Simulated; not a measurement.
# Simulated STM of Mo(100)-(3x1)-Cu, top site

What would an STM show on Mo(100)-(3x1)-Cu, top site at several biases?

Calculated with an electronic-structure code; plane-wave DFT, LDA, built-in PAW, in the first sound run; inputs show where later runs differ.

### Step 1. Starting point

The cell holds 16 atoms: 15 Mo and 1 Cu. Cell: a = 9.450 Å, b = 3.150 Å, c = 26.217 Å, α = 90.0°, β = 90.0°, γ = 90.0°. Vacuum lies along c.

### Step 2. Relaxing the slab

The structure is relaxed first, because levels and dipoles at a surface follow the positions of the outer atoms.

input.yaml reads:

```yaml
crystal:
  lattice:
    - [9.45, 0.0, 0.0]
    - [0.0, 3.15, 0.0]
    - [0.0, 0.0, 26.2166391618]
  atoms:
    - { symbol: Mo, position: [0.0, 0.0, 0.3242215735] }
    - { symbol: Mo, position: [0.33333333, 0.0, 0.3242215735] }
    - { symbol: Mo, position: [0.66666667, 0.0, 0.3242215735] }
    - { symbol: Mo, position: [0.16666667, 0.5, 0.3842979238] }
    - { symbol: Mo, position: [0.5, 0.5, 0.3842979238] }
    - { symbol: Mo, position: [0.83333333, 0.5, 0.3842979238] }
    - { symbol: Mo, position: [0.0, 0.0, 0.4443742742] }
    - { symbol: Mo, position: [0.33333333, 0.0, 0.4443742742] }
    - { symbol: Mo, position: [0.66666667, 0.0, 0.4443742742] }
    - { symbol: Mo, position: [0.16666667, 0.5, 0.5044506246] }
    - { symbol: Mo, position: [0.5, 0.5, 0.5044506246] }
    - { symbol: Mo, position: [0.83333333, 0.5, 0.5044506246] }
    - { symbol: Mo, position: [0.0, 0.0, 0.564526975] }
    - { symbol: Mo, position: [0.33333333, 0.0, 0.564526975] }
    - { symbol: Mo, position: [0.66666667, 0.0, 0.564526975] }
    - { symbol: Cu, position: [0.0, 0.0, 0.6757784265] }
kpoints:
  mp_grid: { grid: [3, 9, 1] }
hamiltonian:
  xc: lda
scf:
  occupations: { method: fermi_dirac, width: 0.1 }
  convergence: { dr2_threshold: 1.0e-08 }
efield:
  axis: 3
  dipole_correction: true
  ramp_position: 0.97
  ramp_width: 0.06
relax:
  f_tol: 0.015
  max_steps: 90
  constraints: [{ sites: [0, 1, 2, 3, 4, 5] }]
output:
  write_potential: true
  write_density: true
  volumetric_format: npy
```

Run with:

```console
> dft run input.yaml --threads 4 --pin off --max-ram 6144MiB --backend cpu --events-out ev --progress --plain --runs-dir out
```

Numbers of over 12 decimals in the logs are rounded to 6 here.

What it wrote:

```text
Engine: dft, aarch64-unknown-linux-gnu
Pseudopotentials: kind: paw
Pseudopotential: Mo, paw, valence charge 14, recommended cutoff 420 eV (normal), Mo.paw
Pseudopotential: Cu, paw, valence charge 19, recommended cutoff 420 eV (normal), Cu.paw
Functional definition: SPW92
  exchange = slater_x
  correlation = pw_c
Crystal: 16 atoms, lattice volume = 780.404 Å³
Basis set: ecut = 420 eV, 15239 PW (Γ)
Bands: 138, of which v1, the nominal top of the filled ones, is band 115 counted from 1 (114 counted from 0)
Symmetry: 4 space group operations
Space group: Pmm2 (ITA 25), of the structure as read, at distance tolerance 9.2e-5 Å
k-points: 10 of 27
Non-local potential: Mo, projectors of the file, l = 0: 3, l = 1: 2, l = 2: 2, l = 3: 1
Non-local potential: Cu, projectors of the file, l = 0: 3, l = 1: 2, l = 2: 3, l = 3: 1
PAW form: soft (Blöchl's): semilocal exchange-correlation on the pseudo side does not see the compensation charge
PAW frozen core: Mo, regenerated for the run's functional, and the local potential with it (the file was generated under x = pbe(κ = 0.804, μ = 0.219515), c = pbe(β = 0.066725))
PAW frozen core: Cu, regenerated for the run's functional, and the local potential with it (the file was generated under x = pbe(κ = 0.804, μ = 0.219515), c = pbe(β = 0.066725))
PAW one-centre angular grid: Mo, 590 points (default); XC on 64 Gauss nodes
PAW one-centre angular grid: Cu, 590 points (default); XC on 64 Gauss nodes
Initial density: superposition of atomic densities (neutral atoms: chi_scale 0, normalization atom), corrected by the library's trained network
Initial wavefunctions: pseudopotential atomic-orbital guess
Functional: x = slater, c = lda
SCF iter   1: F=—  HF=-79181.440816 eV  |F-HF|=—  |Δ(HF+E_count)|=         —  Δρ=9.49e-3  dr2=2.71e0  ethr=1.77e-3  p=0.019 e·Å  D=4.33e-3 V/Å  ΔV_dip=-0.11 eV  dr2_dipole=3.25e-1  V_vac-E_F(+/−)=4.20/4.31 eV  ⟨swp⟩=9.9  Hψ=6730  notcnv=0
efield: sawtooth ramp at fractional position 0.9700 (set: `efield.ramp_position`, or a place that a band, a saddle search or an elastic batch's reference lends), width 0.0600; the density the first Hamiltonian is built on has a dipole p = 0.019 e·Å; the dipole correction subtracts the counter field D = 4.33e-3 V/Å, which shifts the + side's vacuum level by -0.11 eV against the − side's; the planar-averaged density in the ramp window peaks in size at 1.4e-5 e/Å³
preconditioner: auto → LDOS  [metal: Δε(μ)=0.014 eV  Ē_g=3.478 eV  σ=0.100 eV  W_gap=0.04  n_scr=146 (ndim 8)  ℏωp=13.4 eV  f_vac=0.582  D(μ)=18.70/eV (n_scr^D=96)  β→1.0]
SCF iter   2: F=—  HF=-79181.450537 eV  |F-HF|=—  |Δ(HF+E_count)|=   9.72e-3  Δρ=1.14e-2  dr2=9.66e-1  ethr=1.18e-3  p=-0.047 e·Å  D=-1.10e-2 V/Å  ΔV_dip=0.29 eV  dr2_dipole=1.75e-3  V_vac-E_F(+/−)=4.56/4.27 eV  ⟨swp⟩=3.0  Hψ=2912  notcnv=0
SCF iter   3: F=—  HF=-79181.302038 eV  |F-HF|=—  |Δ(HF+E_count)|=   1.48e-1  Δρ=3.65e-3  dr2=1.09e-1  ethr=4.22e-4  p=-0.022 e·Å  D=-5.06e-3 V/Å  ΔV_dip=0.13 eV  dr2_dipole=5.37e-3  V_vac-E_F(+/−)=4.41/4.27 eV  ⟨swp⟩=2.0  Hψ=2755  notcnv=0
SCF iter   4: F=—  HF=-79181.288474 eV  |F-HF|=—  |Δ(HF+E_count)|=   1.36e-2  Δρ=1.02e-3  dr2=9.16e-3  ethr=4.76e-5  p=-0.019 e·Å  D=-4.33e-3 V/Å  ΔV_dip=0.11 eV  dr2_dipole=3.54e-4  V_vac-E_F(+/−)=4.39/4.28 eV  ⟨swp⟩=2.9  Hψ=2839  notcnv=0
SCF iter   5: F=—  HF=-79181.287846 eV  |F-HF|=—  |Δ(HF+E_count)|=   6.28e-4  Δρ=3.65e-4  dr2=1.40e-3  ethr=4.00e-6  p=-0.017 e·Å  D=-3.91e-3 V/Å  ΔV_dip=0.10 eV  dr2_dipole=1.06e-5  V_vac-E_F(+/−)=4.38/4.28 eV  ⟨swp⟩=3.0  Hψ=2618  notcnv=0
SCF iter   6: F=—  HF=-79181.287895 eV  |F-HF|=—  |Δ(HF+E_count)|=   4.88e-5  Δρ=1.04e-4  dr2=1.48e-4  ethr=6.12e-7  p=-0.016 e·Å  D=-3.79e-3 V/Å  ΔV_dip=0.10 eV  dr2_dipole=2.33e-5  V_vac-E_F(+/−)=4.39/4.29 eV  ⟨swp⟩=2.2  Hψ=1820  notcnv=0
SCF iter   7: F=—  HF=-79181.287937 eV  |F-HF|=—  |Δ(HF+E_count)|=   4.20e-5  Δρ=3.49e-5  dr2=2.00e-5  ethr=6.48e-8  p=-0.015 e·Å  D=-3.52e-3 V/Å  ΔV_dip=0.09 eV  dr2_dipole=6.78e-7  V_vac-E_F(+/−)=4.39/4.29 eV  ⟨swp⟩=2.1  Hψ=1953  notcnv=0
SCF iter   8: F=—  HF=-79181.287947 eV  |F-HF|=—  |Δ(HF+E_count)|=   9.98e-6  Δρ=1.90e-5  dr2=4.98e-6  ethr=8.74e-9  p=-0.015 e·Å  D=-3.45e-3 V/Å  ΔV_dip=0.09 eV  dr2_dipole=2.61e-8  V_vac-E_F(+/−)=4.39/4.30 eV  ⟨swp⟩=2.5  Hψ=1911  notcnv=0
SCF iter   9: F=—  HF=-79181.288380 eV  |F-HF|=—  |Δ(HF+E_count)|=   4.34e-4  Δρ=5.04e-6  dr2=5.54e-7  ethr=2.17e-9  p=-0.015 e·Å  D=-3.37e-3 V/Å  ΔV_dip=0.09 eV  dr2_dipole=4.92e-9  V_vac-E_F(+/−)=4.39/4.30 eV  ⟨swp⟩=2.0  Hψ=1833  notcnv=0
SCF iter  10: F=—  HF=-79181.288381 eV  |F-HF|=—  |Δ(HF+E_count)|=   5.43e-7  Δρ=2.78e-6  dr2=1.43e-7  ethr=2.42e-10  p=-0.014 e·Å  D=-3.34e-3 V/Å  ΔV_dip=0.09 eV  dr2_dipole=9.70e-9  V_vac-E_F(+/−)=4.39/4.30 eV  ⟨swp⟩=3.0  Hψ=2237  notcnv=0
SCF iter  11: F=—  HF=-79181.288381 eV  |F-HF|=—  |Δ(HF+E_count)|=   4.75e-8  Δρ=9.94e-7  dr2=2.75e-8  ethr=6.26e-11  p=-0.014 e·Å  D=-3.33e-3 V/Å  ΔV_dip=0.09 eV  dr2_dipole=1.44e-9  V_vac-E_F(+/−)=4.39/4.30 eV  ⟨swp⟩=2.3  Hψ=2002  notcnv=0
SCF iter  12: F=-79181.288381 eV  HF=-79181.288381 eV  |F-HF|=5.38e-10  |Δ(HF+E_count)|=   9.79e-9  Δρ=7.66e-7  dr2=4.80e-9  ethr=4.37e-12  p=-0.014 e·Å  D=-3.32e-3 V/Å  ΔV_dip=0.09 eV  dr2_dipole=1.32e-12  V_vac-E_F(+/−)=4.39/4.30 eV  ⟨swp⟩=10.4  Hψ=9219  notcnv=0
SCF 1 converged in 12 iterations: F = -79181.288381 eV  dr2 = 4.80e-9
  greatest PAW one-centre occupation: 1.000 electrons in one spin orbital (limit 2), on the Cu atom at site 15 (counted from 0), in its partial waves of l = 0
relax step   1: F+E_penalty+E_count = -79181.28838087 eV  Δ(F+E_penalty+E_count) = +0.000e0 eV  max|allowed force component| = 1.848e0 eV/Å  Δτ_max = 0.0000 Å  (12 SCF iters, accepted)
Initial density: handed on by an earlier stage of this run
Initial wavefunctions: those handed on with the density
iter 1 solved again at ethr=1.06e-3 eV; its pass at ethr=3.10e-3 eV (dr2=2.43e0 eV) is discarded
SCF iter   1: F=—  HF=-79182.157331 eV  |F-HF|=—  |Δ(HF+E_count)|=         —  Δρ=1.10e-2  dr2=2.88e0  ethr=1.06e-3  p=-0.014 e·Å  D=-3.32e-3 V/Å  ΔV_dip=0.09 eV  dr2_dipole=4.05e-1  V_vac-E_F(+/−)=4.40/4.31 eV  ⟨swp⟩=1.5  Hψ=4759  notcnv=0
[...]
relax step   7: F+E_penalty+E_count = -79182.61854557 eV  Δ(F+E_penalty+E_count) = -8.335e-4 eV  max|allowed force component| = 2.136e-2 eV/Å  Δτ_max = 0.0138 Å  (8 SCF iters, accepted)
SCF iter   1: F=—  HF=-79182.618322 eV  |F-HF|=—  |Δ(HF+E_count)|=         —  Δρ=2.52e-4  dr2=7.76e-4  ethr=4.08e-6  p=0.014 e·Å  D=3.23e-3 V/Å  ΔV_dip=-0.08 eV  dr2_dipole=3.52e-5  V_vac-E_F(+/−)=4.23/4.32 eV  ⟨swp⟩=2.4  Hψ=2247  notcnv=0
efield: sawtooth ramp at fractional position 0.9700 (set: `efield.ramp_position`, or a place that a band, a saddle search or an elastic batch's reference lends), width 0.0600; the density the first Hamiltonian is built on has a dipole p = 0.014 e·Å; the dipole correction subtracts the counter field D = 3.23e-3 V/Å, which shifts the + side's vacuum level by -0.08 eV against the − side's; the planar-averaged density in the ramp window peaks in size at 2.2e-6 e/Å³
preconditioner: auto → LDOS  [metal: Δε(μ)=0.019 eV  Ē_g=3.736 eV  σ=0.100 eV  W_gap=0.05  n_scr=146 (ndim 8)  ℏωp=13.4 eV  f_vac=0.598  D(μ)=18.95/eV (n_scr^D=96)  β→1.0]
SCF iter   2: F=—  HF=-79182.618266 eV  |F-HF|=—  |Δ(HF+E_count)|=   5.68e-5  Δρ=1.68e-4  dr2=5.46e-4  ethr=3.39e-7  p=0.014 e·Å  D=3.28e-3 V/Å  ΔV_dip=-0.09 eV  dr2_dipole=2.98e-7  V_vac-E_F(+/−)=4.23/4.32 eV  ⟨swp⟩=2.1  Hψ=2096  notcnv=0
SCF iter   3: F=—  HF=-79182.618230 eV  |F-HF|=—  |Δ(HF+E_count)|=   3.61e-5  Δρ=8.76e-5  dr2=9.62e-5  ethr=2.39e-7  p=0.014 e·Å  D=3.24e-3 V/Å  ΔV_dip=-0.08 eV  dr2_dipole=1.40e-7  V_vac-E_F(+/−)=4.23/4.32 eV  ⟨swp⟩=2.2  Hψ=1946  notcnv=0
SCF iter   4: F=—  HF=-79182.618222 eV  |F-HF|=—  |Δ(HF+E_count)|=   7.42e-6  Δρ=3.55e-5  dr2=7.98e-6  ethr=4.20e-8  p=0.014 e·Å  D=3.27e-3 V/Å  ΔV_dip=-0.09 eV  dr2_dipole=1.75e-7  V_vac-E_F(+/−)=4.23/4.32 eV  ⟨swp⟩=3.0  Hψ=2811  notcnv=0
SCF iter   5: F=—  HF=-79182.618660 eV  |F-HF|=—  |Δ(HF+E_count)|=   4.37e-4  Δρ=6.36e-6  dr2=5.51e-7  ethr=3.48e-9  p=0.014 e·Å  D=3.26e-3 V/Å  ΔV_dip=-0.09 eV  dr2_dipole=1.63e-9  V_vac-E_F(+/−)=4.23/4.32 eV  ⟨swp⟩=2.0  Hψ=2526  notcnv=0
SCF iter   6: F=—  HF=-79182.618660 eV  |F-HF|=—  |Δ(HF+E_count)|=   3.68e-7  Δρ=2.66e-6  dr2=8.04e-8  ethr=2.41e-10  p=0.014 e·Å  D=3.26e-3 V/Å  ΔV_dip=-0.09 eV  dr2_dipole=4.96e-10  V_vac-E_F(+/−)=4.23/4.32 eV  ⟨swp⟩=2.1  Hψ=1919  notcnv=0
SCF iter   7: F=—  HF=-79182.618660 eV  |F-HF|=—  |Δ(HF+E_count)|=   1.97e-7  Δρ=1.22e-6  dr2=1.17e-8  ethr=3.51e-11  p=0.014 e·Å  D=3.26e-3 V/Å  ΔV_dip=-0.09 eV  dr2_dipole=2.13e-12  V_vac-E_F(+/−)=4.23/4.32 eV  ⟨swp⟩=2.5  Hψ=2332  notcnv=0
SCF iter   8: F=-79182.618660 eV  HF=-79182.618660 eV  |F-HF|=1.60e-9  |Δ(HF+E_count)|=   1.48e-8  Δρ=3.64e-7  dr2=8.63e-10  ethr=4.37e-12  p=0.014 e·Å  D=3.26e-3 V/Å  ΔV_dip=-0.09 eV  dr2_dipole=2.63e-12  V_vac-E_F(+/−)=4.23/4.32 eV  ⟨swp⟩=9.8  Hψ=9164  notcnv=0
SCF 8 converged in 8 iterations: F = -79182.618660 eV  dr2 = 8.63e-10
relax step   8: F+E_penalty+E_count = -79182.61866015 eV  Δ(F+E_penalty+E_count) = -1.146e-4 eV  max|allowed force component| = 3.997e-3 eV/Å  Δτ_max = 0.0045 Å  (8 SCF iters, accepted)
NSCF: frozen V_eff on 10 k-points
the band table was solved once a step of the walk had ended and its energy, with any forces and stress, was formed, with the checks that follow a solve (5667 applications of the Hamiltonian). They found nothing against the state; the energy, forces and stress were not computed again (output.eigenvalues in the input reference)
WARN: The output density's exchange-correlation potential varies sharply where the density is thin. Do not read a vacuum level from v_tot or v_xc, or from such a field of the output density. On a cell that repeats whose density bears no net charge and no dipole along the vacuum's axis use v_es (v_loc + v_h of the components); under efield.dipole_correction with no amplitude use v_es + v_field, which holds any externa [...]
SCF converged after 8 iterations
Free energy (F): -79182.618660 eV
Harris-Foulkes:  -79182.618660 eV  (|F-HF|=1.60e-9)
Internal energy: -79182.004881 eV  (E = F + TS)
E sigma→0 (E₀):  -79182.311771 eV
Entropy (-TS):   -0.613779 eV (-38.361 meV/atom)
Fermi energy:    3.611531 eV
Dipole field:    D = 0.003257 V/Å  (p = 0.014048 e·Å, saw-weighted, corrected)
Work function:   Φ+ = 4.2344 eV   Φ− = 4.3198 eV
Levels:          The Fermi level and band energies are counted from a zero that moves with the ramp; work functions are not
--- Per-component energies (eV) ---
  E_band       = -5024.992511
  E_kinetic    = 6906.504630
  E_local      = -329006.724461  (includes V_loc(G=0)·N_el)
  E_nonlocal   = 2632.113474
  E_hartree    = 160321.667219
  E_xc         = -2805.967992
  E_vxc        = -3520.051147  (∫ρ·V_xc dr)
  E_paw        = -47944.562122  (= ΣΔE_a)
  E_vpaw       = -2680.990310  (= ΣTr[D̂ρ^β])
  E_aug_tail   = 0.000664  (compensation charges beyond the density's cutoff)
  E_efield     = 0.000023  (sawtooth field / dipole correction)
  E_vefield    = 0.819225  (∫n·V_field dr)
  E_ewald      = 130707.421781
  E_core_change = 7.541903  (= ΣΔE_core)
  E_smearing   = -0.613779  (= −TS)
  E_closure    = -0.000000  (closes the sum)
  Σ components = -79182.618660   (vs F -79182.618660, Δ=0.00e0)
--- Forces (eV/Å), atoms counted from 1 ---
  atom   1  Mo     0.00000000     0.00000000     1.48672712
  atom   2  Mo    -0.02241837     0.00000000     1.53472928
  atom   3  Mo     0.02241837     0.00000000     1.53472928
  atom   4  Mo     0.10102477     0.00000000    -1.60088217
  atom   5  Mo     0.00000000     0.00000000    -1.35730529
  atom   6  Mo    -0.10102477     0.00000000    -1.60088217
  atom   7  Mo     0.00000000     0.00000000    -0.00331968
  atom   8  Mo     0.00330739     0.00000000     0.00055681
  atom   9  Mo    -0.00330739     0.00000000     0.00055681
  atom  10  Mo     0.00143991     0.00000000     0.00357249
  atom  11  Mo     0.00000000     0.00000000     0.00399719
  atom  12  Mo    -0.00143991     0.00000000     0.00357249
  atom  13  Mo     0.00000000     0.00000000    -0.00074118
  atom  14  Mo     0.00001336     0.00000000    -0.00309075
  atom  15  Mo    -0.00001336     0.00000000    -0.00309075
  atom  16  Cu     0.00000000     0.00000000     0.00079720
  max |Σ_I F_I| component: 7.33e-5 eV/Å
--- Band table (eV; the first three rows and the last of 10) ---
  k-point 0: bands = [... 111 lower, 3.2173, 3.2423, 3.2812, 3.4630, 3.4962, 3.5032, 3.5206, 3.7897, ... 19 higher]
  k-point 1: bands = [... 111 lower, 3.0754, 3.1734, 3.1899, 3.2942, 3.5452, 3.5605, 3.6680, 3.9521, ... 19 higher]
  k-point 2: bands = [... 111 lower, 3.1660, 3.2147, 3.3519, 3.4575, 3.5767, 3.6179, 3.6248, 3.7477, ... 19 higher]
  k-point 9: bands = [... 111 lower, 3.5384, 3.7289, 3.8200, 3.9580, 4.0524, 4.1904, 4.7141, 4.7475, ... 19 higher]
--- Relaxed structure (8 steps of the walk, 8 accepted, 0 SCFs on fresh bases) ---
  F+E_penalty+E_count = -79182.61866015 eV   max|allowed force component| = 3.997e-3 eV/Å
  atoms:
    - { symbol: Mo, position: [0.0, 0.0, 0.324222] }
    - { symbol: Mo, position: [0.33333333, 0.0, 0.324222] }
    - { symbol: Mo, position: [0.66666667, 0.0, 0.324222] }
    - { symbol: Mo, position: [0.16666667, 0.500000, 0.384298] }
    - { symbol: Mo, position: [0.5, 0.500000, 0.384298] }
    - { symbol: Mo, position: [0.83333333, 0.500000, 0.384298] }
    - { symbol: Mo, position: [0.0, 0.0, 0.440665] }
    - { symbol: Mo, position: [0.334202, 0.0, 0.441368] }
    - { symbol: Mo, position: [0.665798, 0.0, 0.441368] }
    - { symbol: Mo, position: [0.168079, 0.500000, 0.501763] }
    - { symbol: Mo, position: [0.5, 0.500000, 0.503950] }
    - { symbol: Mo, position: [0.831921, 0.500000, 0.501763] }
    - { symbol: Mo, position: [0.0, 0.0, 0.554112] }
    - { symbol: Mo, position: [0.327578, 0.0, 0.554529] }
    - { symbol: Mo, position: [0.672422, 0.0, 0.554529] }
    - { symbol: Cu, position: [0.0, 0.0, 0.643842] }
```

Elapsed: 5.3 min, on 4 threads of Arm Neoverse V1, shared host; peak memory 2.4 GiB.

Relaxation path:

```tsv
step	energy less that of the first step (eV)	largest force component (eV/Å)
1	0.0000	1.8482
2	-0.7038	1.3272
3	-1.0223	1.1454
4	-1.2094	0.5261
5	-1.3216	0.2222
6	-1.3293	0.0441
7	-1.3302	0.0214
8	-1.3303	0.0040
```

Forces are held to the 4 operations that the run works with; a distortion that breaks them can't arise in this run.

The atoms that moved most (Å):

```tsv
atom	dx	dy	dz	length
Cu16	0.000	0.000	-0.837	0.837
Mo13	0.000	0.000	-0.273	0.273
Mo15	0.054	0.000	-0.262	0.268
Mo14	-0.054	0.000	-0.262	0.268
Mo7	0.000	0.000	-0.097	0.097
Mo8	0.008	0.000	-0.079	0.079
Mo9	-0.008	0.000	-0.079	0.079
Mo12	-0.013	0.000	-0.070	0.072
```

Final coordinates:

```cif
data_structure
_symmetry_space_group_name_H-M 'P 1'
_symmetry_Int_Tables_number 1
_cell_length_a 9.4500
_cell_length_b 3.1500
_cell_length_c 26.2166
_cell_angle_alpha 90.000
_cell_angle_beta 90.000
_cell_angle_gamma 90.000
_cell_volume 780.40
loop_
_atom_site_label
_atom_site_type_symbol
_atom_site_fract_x
_atom_site_fract_y
_atom_site_fract_z
_atom_site_occupancy
Mo1 Mo 0.00000 0.00000 0.32422 1
Mo2 Mo 0.33333 0.00000 0.32422 1
Mo3 Mo 0.66667 0.00000 0.32422 1
Mo4 Mo 0.16667 0.50000 0.38430 1
Mo5 Mo 0.50000 0.50000 0.38430 1
Mo6 Mo 0.83333 0.50000 0.38430 1
Mo7 Mo 0.00000 0.00000 0.44066 1
Mo8 Mo 0.33420 0.00000 0.44137 1
Mo9 Mo 0.66580 0.00000 0.44137 1
Mo10 Mo 0.16808 0.50000 0.50176 1
Mo11 Mo 0.50000 0.50000 0.50395 1
Mo12 Mo 0.83192 0.50000 0.50176 1
Mo13 Mo 0.00000 0.00000 0.55411 1
Mo14 Mo 0.32758 0.00000 0.55453 1
Mo15 Mo 0.67242 0.00000 0.55453 1
Cu16 Cu 0.00000 0.00000 0.64384 1
```

Numbers from this step:

| Item | Value |
| --- | --- |
| energy at zero smearing | -79182.3118 eV |
| work function, upper face | 4.234 eV |
| work function, lower face | 4.320 eV |
| dipole along the normal | 0.01405 e·Å |
| step between the vacuum levels | -0.08539 eV |

The relaxation took 8 steps and lowered the energy by 1.3 eV; the largest force on the free atoms ends at 0.0040 eV/Å.

The work function of the upper face is 4.23 eV.

(Continued in part 2 of 3.)

[Logs are printed without paths, hosts, clocks, repeated set-up lines and the standing remarks that a program may print on its own settings, such as how far it seeks lower states.]

[Hosts, paths, dates, database ids (printed as entryN), source tags and the programs' standing remarks are cut or masked in the printed files.]
